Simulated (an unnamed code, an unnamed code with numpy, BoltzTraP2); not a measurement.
**Strain and the band edges of LiAgH2 (invented, CuAu-ordered zincblende type)**

Wanted: volume and shear deformation potentials of LiAgH2 (invented, CuAu-ordered zincblende type), with elastic constants from the same runs. The cell was relaxed beforehand at this level; its volume lies 10.3 % under that of the starting entry.

Method: DFT LDA, scalar-relativistic, plane waves, PAW, in the unnamed code.

Report form: the programs' logs are mostly left out.

**1. The starting structure**

The structure is tetragonal, space group P-4m2 (No. 115). The conventional cell has a = 3.005 Å, b = 3.005 Å, c = 4.263 Å, α = 90.00°, β = 90.00°, γ = 90.00°. Nearest to Li lie 4 H at 1.84 Å. Nearest to Ag lie 4 H at 1.85 Å. H has 2 Li at 1.84 Å and 2 Ag at 1.85 Å nearest. Farther neighbours are not listed.

As a file:

```cif
data_structure
_symmetry_space_group_name_H-M 'P-4m2'
_symmetry_Int_Tables_number 115
_cell_length_a 3.0048
_cell_length_b 3.0048
_cell_length_c 4.2633
_cell_angle_alpha 90.000
_cell_angle_beta 90.000
_cell_angle_gamma 90.000
_cell_volume 38.49
loop_
_atom_site_label
_atom_site_type_symbol
_atom_site_symmetry_multiplicity
_atom_site_Wyckoff_symbol
_atom_site_fract_x
_atom_site_fract_y
_atom_site_fract_z
_atom_site_occupancy
Li1 Li 1 a 0.00000 0.00000 0.00000 1
Ag1 Ag 1 c 0.50000 0.50000 0.50000 1
H1 H 2 g 0.00000 0.50000 0.24727 1
```

**2. Tighter thresholds**

The runs that follow take small differences, which need a base closer to rest than an ordinary relaxation gives.

File input.yaml:

```yaml
crystal:
  lattice:
    - [3.0047806582, 0.0, 0.0]
    - [0.0, 3.0047806582, 0.0]
    - [0.0, 0.0, 4.2632979333]
  atoms:
    - { symbol: Li, position: [0.0, 0.0, 0.0] }
    - { symbol: Ag, position: [0.5, 0.5, 0.5] }
    - { symbol: H, position: [0.0, 0.5, 0.2472738503] }
    - { symbol: H, position: [0.5, 0.0, 0.7527261497] }
kpoints:
  mp_grid: { grid: [10, 10, 6] }
hamiltonian:
  xc: lda
scf:
  occupations: { method: fixed }
output:
  forces: true
  stress: true
  eigenvalues: true
  write_density: true
  write_potential: true
  elf: true
  volumetric_format: npy
relax:
  adjacent_minimum: "off"
  f_tol: 0.001
  max_steps: 60
  cell: { stress_tol: 0.01 }
```

Started as:

```sh
dft run input.yaml --threads 2 --pin off --max-ram 5120MiB --backend cpu --events-out ev --progress --plain --runs-dir out
```

Elapsed: 9 s, on 2 threads of Arm Neoverse V2, shared host; peak memory 0.36 GiB; 18 s of CPU time.

Little changed from the start: no atom moved by 0.005 Å and no cell edge by 0.1 %.

This step gave:

- free energy: -7691.6894 eV
- pressure: 3.19e-4 GPa
- energy per atom: -1922.9224 eV
- volume per atom: 9.624 Å³
- VBM k: 0.3, 0.3, 0
- CBM k: 0, -0.5, -0.5
- gap on the ground-state mesh: 0.8282 eV
- direct gap on the ground-state mesh: 2.594 eV

**3. Effective masses**

Central differences along 13 directions give the curvature at each extremum. Two step lengths are used, which the caption names.

File input.yaml:

```yaml
crystal:
  lattice:
    - [3.0040914989, 0.0, 0.0]
    - [0.0, 3.0040914989, 0.0]
    - [0.0, 0.0, 4.2656850967]
  atoms:
    - { symbol: Li, position: [0.0, 0.0, 0.0] }
    - { symbol: Ag, position: [0.5, 0.5, 0.5] }
    - { symbol: H, position: [0.0, 0.5, 0.2472578721] }
    - { symbol: H, position: [0.5, 0.0, 0.7527421279] }
kpoints:
  mp_grid: { grid: [10, 10, 6] }
hamiltonian:
  xc: lda
scf:
  occupations: { method: gaussian, width: 0.01 }
  n_extra_bands: 10
output:
  eigenvalues: true
  eigenstates:
    kpoints:
      - [0.0, -0.5, -0.5]
      - [0.003824928, -0.5, -0.5]
      - [0.0, -0.496175072, -0.5]
      - [0.0, -0.5, -0.494568761]
      - [0.002704633, -0.497295367, -0.5]
      - [0.002704633, -0.502704633, -0.5]
      - [0.002704633, -0.5, -0.496159534]
      - [0.002704633, -0.5, -0.503840466]
      [... 151 more points cut here ...]
checkpoint:
  read: start.run
  write: ck
  compress: false
  write_wavefunctions: false
  write_every: 100000
```

The job ended after 5.8 s (2 threads; peak memory 0.35 GiB).

This step gave:

* gap: 0.7303 eV
* least direct gap at the extrema: 2.801 eV

Principal masses from central differences at 0.008 and 0.03 1/Å; none where several bands meet, where no mass tensor could be fitted or where the gap at the point is too small for a parabola. Band extrema:

| band | point | k1 | k2 | k3 | valleys in the zone | degeneracy | E - E_VBM (eV) | direct gap there (eV) | m1 (m_e) | m2 (m_e) | m3 (m_e) | DOS mass of one valley (m_e) | conductivity mass (m_e) | non-parabolicity (1/eV) |
| --- | --- | --- | --- | --- | --- | --- | --- | --- | --- | --- | --- | --- | --- | --- |
| conduction | R | 0 | -0.5 | -0.5 | 2 | 1 | 0.7303 | 2.801 | 0.135 | 0.487 | 1.53 | 0.465 | 0.297 | - |
| valence | Γ-M 0.52 | 0.2624 | 0.2624 | 0 | 4 | 1 | 0 | 4.486 | 0.452 | 0.744 | 1.39 | 0.777 | 0.702 | - |
| valence | (0.41,0.41,0.49) | 0.4061 | 0.4061 | 0.4909 | 8 | 1 | -0.2033 | 3.51 | 0.471 | 0.542 | 2.92 | 0.907 | 0.696 | - |

The refined gap is 0.730 eV, 98 meV under the value on the ground-state mesh, which misses an extremum.

**4. Strained cell: uniform, +0.5 %**

Uniform scaling of the cell gives the volume potentials and the stiffness against it.

The cell differs from the one that the last finished run ended in (a 3.004 → 3.019 Å, b 3.004 → 3.019 Å, c 4.266 → 4.287 Å).

File input.yaml:

```yaml
crystal:
  lattice:
    - [3.0191119563, 0.0, 0.0]
    - [0.0, 3.0191119563, 0.0]
    - [0.0, 0.0, 4.2870135221]
  atoms:
    - { symbol: Li, position: [0.0, 0.0, 0.0] }
    - { symbol: Ag, position: [0.5, 0.5, 0.5] }
    - { symbol: H, position: [0.0, 0.5, 0.2472578721] }
    - { symbol: H, position: [0.5, 0.0, 0.7527421279] }
kpoints:
  mp_grid: { grid: [8, 8, 6] }
hamiltonian:
  xc: lda
scf:
  occupations: { method: gaussian, width: 0.01 }
  n_extra_bands: 7
output:
  forces: true
  stress: true
  eigenvalues: true
  eigenstates:
    kpoints:
      - [0.0, 0.5, 0.5]
      - [0.5, 0.0, 0.5]
      - [-0.26236697, -0.26236697, 0.0]
      - [-0.26236697, 0.26236697, 0.0]
  write_potential: true
  volumetric_format: npy
relax:
  adjacent_minimum: "off"
  f_tol: 0.002
  max_steps: 30
```

Run time: 5.9 s. Hardware: 2 threads; peak memory 0.34 GiB.

Step by step:

| step | energy less that of the first step (eV) | largest force component (eV/Å) |
| --- | --- | --- |
| 1 | 0.0000 | 0.0430 |
| 2 | -0.0004 | 0.0033 |
| 3 | -0.0004 | 0.0000 |

Forces are held to the 8 operations that the run works with; a distortion that breaks them can't arise in this run.

The relaxed structure:

```xyz
4
Lattice="3.0191 0.0000 0.0000 0.0000 3.0191 0.0000 0.0000 0.0000 4.2870" Properties=species:S:1:pos:R:3 pbc="T T T"
Li    0.0000    0.0000    0.0000
Ag    1.5096    1.5096    2.1435
H     0.0000    1.5096    1.0690
H     1.5096    0.0000    3.2180
```

From the run's Fermi level; bands 1 to 12 are filled. Levels at the listed points:

| k1 | k2 | k3 | band 10 (eV) | band 11 (eV) | band 12 (eV) | band 13 (eV) | band 14 (eV) | band 15 (eV) |
| --- | --- | --- | --- | --- | --- | --- | --- | --- |
| 0 | 0.5 | 0.5 | -4.018 | -2.554 | -2.401 | 0.3604 | 2.949 | 11.67 |
| 0.5 | 0 | 0.5 | -4.018 | -2.554 | -2.401 | 0.3604 | 2.949 | 11.67 |
| -0.2624 | -0.2624 | 0 | -4.5 | -3.978 | -0.3494 | 4.114 | 5.491 | 6.189 |
| -0.2624 | 0.2624 | 0 | -4.5 | -3.978 | -0.3494 | 4.114 | 5.491 | 6.189 |

The pressure is -0.76 GPa.

**5. Strained cell: uniform, -0.5 %**

The opposite sign, so that central differences cancel the even orders.

The cell differs from the one that the last finished run ended in (a 3.019 → 2.989 Å, b 3.019 → 2.989 Å, c 4.287 → 4.244 Å).

Changes to input.yaml since step 4:

```diff
@@ -2,5 +2,5 @@
   lattice:
-    - [3.0191119563, 0.0, 0.0]
-    - [0.0, 3.0191119563, 0.0]
-    - [0.0, 0.0, 4.2870135221]
+    - [2.9890710414, 0.0, 0.0]
+    - [0.0, 2.9890710414, 0.0]
+    - [0.0, 0.0, 4.2443566712]
   atoms:
```

Run time: 5.3 s. Hardware: 2 threads; peak memory 0.34 GiB; 10 s of CPU time.

Step by step:

| step | energy less that of the first step (eV) | largest force component (eV/Å) |
| --- | --- | --- |
| 1 | 0.0000 | 0.0428 |
| 2 | -0.0004 | 0.0046 |
| 3 | -0.0004 | 0.0000 |

The run keeps the 8 symmetry operations that it works with, so distortions that break them were not tested.

The relaxed structure:

```xyz
4
Lattice="2.9891 0.0000 0.0000 0.0000 2.9891 0.0000 0.0000 0.0000 4.2444" Properties=species:S:1:pos:R:3 pbc="T T T"
Li    0.0000    0.0000    0.0000
Ag    1.4945    1.4945    2.1222
H     0.0000    1.4945    1.0410
H     1.4945    0.0000    3.2034
```

From the run's Fermi level; bands 1 to 12 are filled. Levels at the listed points:

| k1 | k2 | k3 | band 10 (eV) | band 11 (eV) | band 12 (eV) | band 13 (eV) | band 14 (eV) | band 15 (eV) |
| --- | --- | --- | --- | --- | --- | --- | --- | --- |
| 0 | 0.5 | 0.5 | -4.079 | -2.647 | -2.462 | 0.3811 | 2.96 | 11.88 |
| 0.5 | 0 | 0.5 | -4.079 | -2.647 | -2.462 | 0.3811 | 2.96 | 11.88 |
| -0.2624 | -0.2624 | 0 | -4.592 | -4.051 | -0.3698 | 4.138 | 5.535 | 6.285 |
| -0.2624 | 0.2624 | 0 | -4.592 | -4.051 | -0.3698 | 4.138 | 5.535 | 6.285 |

The pressure is 0.83 GPa.

First to last step the energy falls by 0.000 eV; the largest move, 0.008 Å, is that of H3 and 1 other atom alike.

**6. Strained cell: along x, +0.5 %**

A stretch along x gives the potentials and stresses for that axis.

The cell differs from the one that the last finished run ended in (a 2.989 → 3.019 Å, b 2.989 → 3.004 Å, c 4.244 → 4.266 Å).

Changes to input.yaml since step 5:

```diff
@@ -2,5 +2,5 @@
   lattice:
-    - [2.9890710414, 0.0, 0.0]
-    - [0.0, 2.9890710414, 0.0]
-    - [0.0, 0.0, 4.2443566712]
+    - [3.0191119563, 0.0, 0.0]
+    - [0.0, 3.0040914989, 0.0]
+    - [0.0, 0.0, 4.2656850967]
   atoms:
```

Elapsed: 8.9 s, on 2 threads; peak memory 0.37 GiB; 17 s of CPU time.

Step by step:

| step | energy less that of the first step (eV) | largest force component (eV/Å) |
| --- | --- | --- |
| 1 | 0.0000 | 0.0283 |
| 2 | -0.0001 | 0.0060 |
| 3 | -0.0001 | 0.0008 |

Forces are held to the 4 operations that the run works with; a distortion that breaks them can't arise in this run.

The relaxed structure:

```cif
data_structure
_symmetry_space_group_name_H-M 'P 1'
_symmetry_Int_Tables_number 1
_cell_length_a 3.0191
_cell_length_b 3.0041
_cell_length_c 4.2657
_cell_angle_alpha 90.000
_cell_angle_beta 90.000
_cell_angle_gamma 90.000
_cell_volume 38.69
loop_
_atom_site_label
_atom_site_type_symbol
_atom_site_fract_x
_atom_site_fract_y
_atom_site_fract_z
_atom_site_occupancy
Li1 Li 0.00000 0.00000 0.99956 1
Ag2 Ag 0.50000 0.50000 0.49959 1
H3 H 0.00000 0.50000 0.24849 1
H4 H 0.50000 0.00000 0.75237 1
```

From the run's Fermi level; bands 1 to 12 are filled. Levels at the listed points:

| k1 | k2 | k3 | band 10 (eV) | band 11 (eV) | band 12 (eV) | band 13 (eV) | band 14 (eV) | band 15 (eV) |
| --- | --- | --- | --- | --- | --- | --- | --- | --- |
| 0 | 0.5 | 0.5 | -4.031 | -2.552 | -2.388 | 0.4034 | 2.977 | 11.74 |
| 0.5 | 0 | 0.5 | -4.022 | -2.591 | -2.425 | 0.3502 | 2.963 | 11.77 |
| -0.2624 | -0.2624 | 0 | -4.516 | -3.99 | -0.3407 | 4.139 | 5.527 | 6.234 |
| -0.2624 | 0.2624 | 0 | -4.516 | -3.99 | -0.3407 | 4.139 | 5.527 | 6.234 |

**7. Strained cell: along x, -0.5 %**

The cell differs from the one that the last finished run ended in (a 3.019 → 2.989 Å).

Changes to input.yaml since step 6:

```diff
@@ -2,3 +2,3 @@
   lattice:
-    - [3.0191119563, 0.0, 0.0]
+    - [2.9890710414, 0.0, 0.0]
     - [0.0, 3.0040914989, 0.0]
```

Wall time 8.8 s (2 threads); peak memory 0.37 GiB; 17 s of CPU time.

No atom moved by 0.005 Å in the relaxation.

From the run's Fermi level; bands 1 to 12 are filled. Levels at the listed points:

| k1 | k2 | k3 | band 10 (eV) | band 11 (eV) | band 12 (eV) | band 13 (eV) | band 14 (eV) | band 15 (eV) |
| --- | --- | --- | --- | --- | --- | --- | --- | --- |
| 0 | 0.5 | 0.5 | -4.037 | -2.621 | -2.448 | 0.3639 | 2.96 | 11.83 |
| 0.5 | 0 | 0.5 | -4.047 | -2.582 | -2.41 | 0.4181 | 2.973 | 11.81 |
| -0.2624 | -0.2624 | 0 | -4.548 | -4.011 | -0.351 | 4.139 | 5.526 | 6.268 |
| -0.2624 | 0.2624 | 0 | -4.548 | -4.011 | -0.351 | 4.139 | 5.526 | 6.268 |

**8. Strained cell: along z, +0.5 %**

A stretch along z gives the potentials and stresses for that axis.

The cell differs from the one that the last finished run ended in (a 2.989 → 3.004 Å, c 4.266 → 4.287 Å).

Changes to input.yaml since step 7:

```diff
@@ -2,5 +2,5 @@
   lattice:
-    - [2.9890710414, 0.0, 0.0]
+    - [3.0040914989, 0.0, 0.0]
     - [0.0, 3.0040914989, 0.0]
-    - [0.0, 0.0, 4.2656850967]
+    - [0.0, 0.0, 4.2870135221]
   atoms:
```

Wall time 4 s (2 threads); peak memory 0.34 GiB.

From the run's Fermi level; bands 1 to 12 are filled. Levels at the listed points:

| k1 | k2 | k3 | band 10 (eV) | band 11 (eV) | band 12 (eV) | band 13 (eV) | band 14 (eV) | band 15 (eV) |
| --- | --- | --- | --- | --- | --- | --- | --- | --- |
| 0 | 0.5 | 0.5 | -4.033 | -2.584 | -2.422 | 0.3743 | 2.946 | 11.73 |
| 0.5 | 0 | 0.5 | -4.033 | -2.584 | -2.422 | 0.3743 | 2.946 | 11.73 |
| -0.2624 | -0.2624 | 0 | -4.532 | -3.998 | -0.3598 | 4.115 | 5.49 | 6.224 |
| -0.2624 | 0.2624 | 0 | -4.532 | -3.998 | -0.3598 | 4.115 | 5.49 | 6.224 |

**9. Strained cell: along z, -0.5 %**

The cell differs from the one that the last finished run ended in (c 4.287 → 4.244 Å).

Changes to input.yaml since step 8:

```diff
@@ -4,3 +4,3 @@
     - [0.0, 3.0040914989, 0.0]
-    - [0.0, 0.0, 4.2870135221]
+    - [0.0, 0.0, 4.2443566712]
   atoms:
```

The job ended after 4 s (2 threads; peak memory 0.34 GiB).

From the run's Fermi level; bands 1 to 12 are filled. Levels at the listed points:

| k1 | k2 | k3 | band 10 (eV) | band 11 (eV) | band 12 (eV) | band 13 (eV) | band 14 (eV) | band 15 (eV) |
| --- | --- | --- | --- | --- | --- | --- | --- | --- |
| 0 | 0.5 | 0.5 | -4.062 | -2.616 | -2.439 | 0.3667 | 2.964 | 11.82 |
| 0.5 | 0 | 0.5 | -4.062 | -2.616 | -2.439 | 0.3667 | 2.964 | 11.82 |
| -0.2624 | -0.2624 | 0 | -4.559 | -4.03 | -0.3588 | 4.138 | 5.535 | 6.252 |
| -0.2624 | 0.2624 | 0 | -4.559 | -4.03 | -0.3588 | 4.138 | 5.535 | 6.252 |

**10. Deformation potentials**

Levels of different cells share no zero. Differences between bands need none; single edges are taken against the potential at the nuclei and a deep semicore band.

This step: DFT LDA, scalar-relativistic, plane waves, PAW (unnamed code with numpy post-processing).

Numbers from this step:

- modulus for uniform scaling (Voigt): 53.3 GPa
- conduction volume potential: -3.406 eV, from the deepest semicore band
- valence volume potential: -2.037 eV, from the deepest semicore band
- longitudinal constants: 102.4, 102.4, 71.3 GPa, along x, y and z of the run's Cartesian frame, ions relaxed
- effective acoustic potentials: 4.99, 2.22 eV, electrons and holes, as the scattering model takes them: the volume part, with a shear part where a uniaxial potential or b and d were obtained; below cubic symmetry the r.m.s. over the strain directions that were run, each counted once
- bulk modulus: 53.2 GPa
- volume deformation potential of the gap: -1.368 eV, dE_gap/dlnV
- pressure coefficient of the gap: 21.6 meV/GPa

Central differences at +-0.005; hydro per unit volume strain; mean over a degenerate set; potential at the nuclei: smooth potential under a Gaussian of 0.2 Å, mean over atoms; neither reference gives absolute potentials. Deformation, by row:

| strain | band | point | kx (Å⁻¹) | ky (Å⁻¹) | kz (Å⁻¹) | dE/d(strain), from the electrostatic potential at the nuclei (eV) | the same from the deepest semicore band (eV) | lowest branch less the mean (eV) | highest branch less the mean (eV) |
| --- | --- | --- | --- | --- | --- | --- | --- | --- | --- |
| hydro | conduction | R | 0 | -1.046 | -0.736 | -2.224 | -3.406 | - | - |
| hydro | valence | Γ-M 0.52 | -0.549 | -0.549 | 0 | -0.855 | -2.037 | - | - |
| xx | conduction | R | 0 | -1.046 | -0.736 | 2.258 | 1.129 | - | - |
| xx | conduction | R | -1.046 | 0 | -0.736 | -8.488 | -9.617 | - | - |
| xx | valence | Γ-M 0.52 | -0.549 | -0.549 | 0 | -0.668 | -1.797 | - | - |
| zz | conduction | R | 0 | -1.046 | -0.736 | -0.437 | -1.723 | - | - |
| zz | valence | Γ-M 0.52 | -0.549 | -0.549 | 0 | -1.289 | -2.575 | - | - |

One per cent more volume, by uniform scaling, moves the gap of 0.73 eV by -14 meV.

**11. Results**

```
modulus for uniform scaling (Voigt)     : 53.3 GPa
conduction volume potential             : -3.406 eV, from the deepest semicore band
valence volume potential                : -2.037 eV, from the deepest semicore band
longitudinal constants                  : 102.4, 102.4, 71.3 GPa, along x, y and z of the run's Cartesian frame, ions relaxed
effective acoustic potentials           : 4.99, 2.22 eV, electrons and holes, as the scattering model takes them: the volume part, with a shear part where a uniaxial potential or b and d were obtained; below cubic symmetry the r.m.s. over the strain directions that were run, each counted once
bulk modulus                            : 53.2 GPa
volume deformation potential of the gap : -1.368 eV, dE_gap/dlnV
pressure coefficient of the gap         : 21.6 meV/GPa
```

The gap changes by -1.37 eV per unit of uniform volume strain, and by 22 meV per GPa of hydrostatic pressure. Uniform shrinking of the cell opens the gap. Pressure strains the axes unevenly, so the pressure coefficient follows from the strain along each axis and is not the volume potential over the bulk modulus. Differences between bands need no reference. Shifts of a single edge depend on the reference, and neither one used here is absolute. Spin–orbit coupling is left out, which can shift and split bands of the heavier elements. The structure was built on a prototype and is not known to exist; its stability against other structures was not tested. Below cubic symmetry pressure strains the axes unequally, so the pressure coefficient is built from the potentials along the axes and differs from −a/B.

[Launcher and loader lines and one remark on files are left out of these logs.]

[Logs are printed without paths, hosts, clocks, repeated set-up lines and the standing remarks that a program may print on its own settings, such as how far it seeks lower states.]

[Hosts, paths, dates, database ids (printed as entryN), source tags and the programs' standing remarks are cut or masked in the printed files.]
